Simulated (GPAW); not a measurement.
Entries from a set of simulations; values are calculated unless marked as measured.

```json
{"subject": "Work function of 1T-PtTe2 monolayer at several levels", "lattice_ang": [[4.0138, 0.0, 0.0], [-2.0069, 3.476, 0.0], [0.0, 0.0, 18.7782]], "atoms": [["Te", 0.6667, 0.3333, 0.426], ["Pt", 1.0, 1.0, 0.5], ["Te", 0.3333, 0.6667, 0.574]], "method": "GPAW, PAW setups; slab in vacuum (and 2 further levels or steps)", "program": "GPAW 26.7.0", "settings_of_one_run": "mode pw, cutoff 400 eV, PBE, k mesh (9, 9), fermi-dirac smearing, smearing width 0.05 eV, nbands 160, dipole on, probe 5.8 Å, vac 8 Å", "cost": "9 runs, 11 min in all on 1 thread of Arm Neoverse V2, shared host (the runs of this entry)", "notes": "Work functions of a gapped slab move with the place of the Fermi level in the gap; over the runs without a planted fault the highest filled level on the mesh lies 4.65 (lcao) to 5.14 eV (vdW-DF2) under the upper vacuum level. The layer’s cell and atoms come from the relaxation; spin-orbit coupling and temperature are left out.", "results": {"work_function_upper_and_lower_face_fermi_level_placed_in_the_gap_by_the_smearing": "4.439 and 4.434 eV", "ionisation_energy_from_the_upper_face_highest_filled_level_on_the_mesh": "4.77 eV", "electron_affinity_from_the_upper_face_lowest_empty_kohn_sham_level_on_the_mesh": "4.04 eV", "dipole_along_the_normal": "-9.5e-4 e Å, near the numerical noise"}}
```

[Logs are printed without paths, hosts, clocks, repeated set-up lines and the standing remarks that a program may print on its own settings, such as how far it seeks lower states.]

[Hosts, paths, dates, database ids (printed as entryN), source tags and the programs' standing remarks are cut or masked in the printed files.]
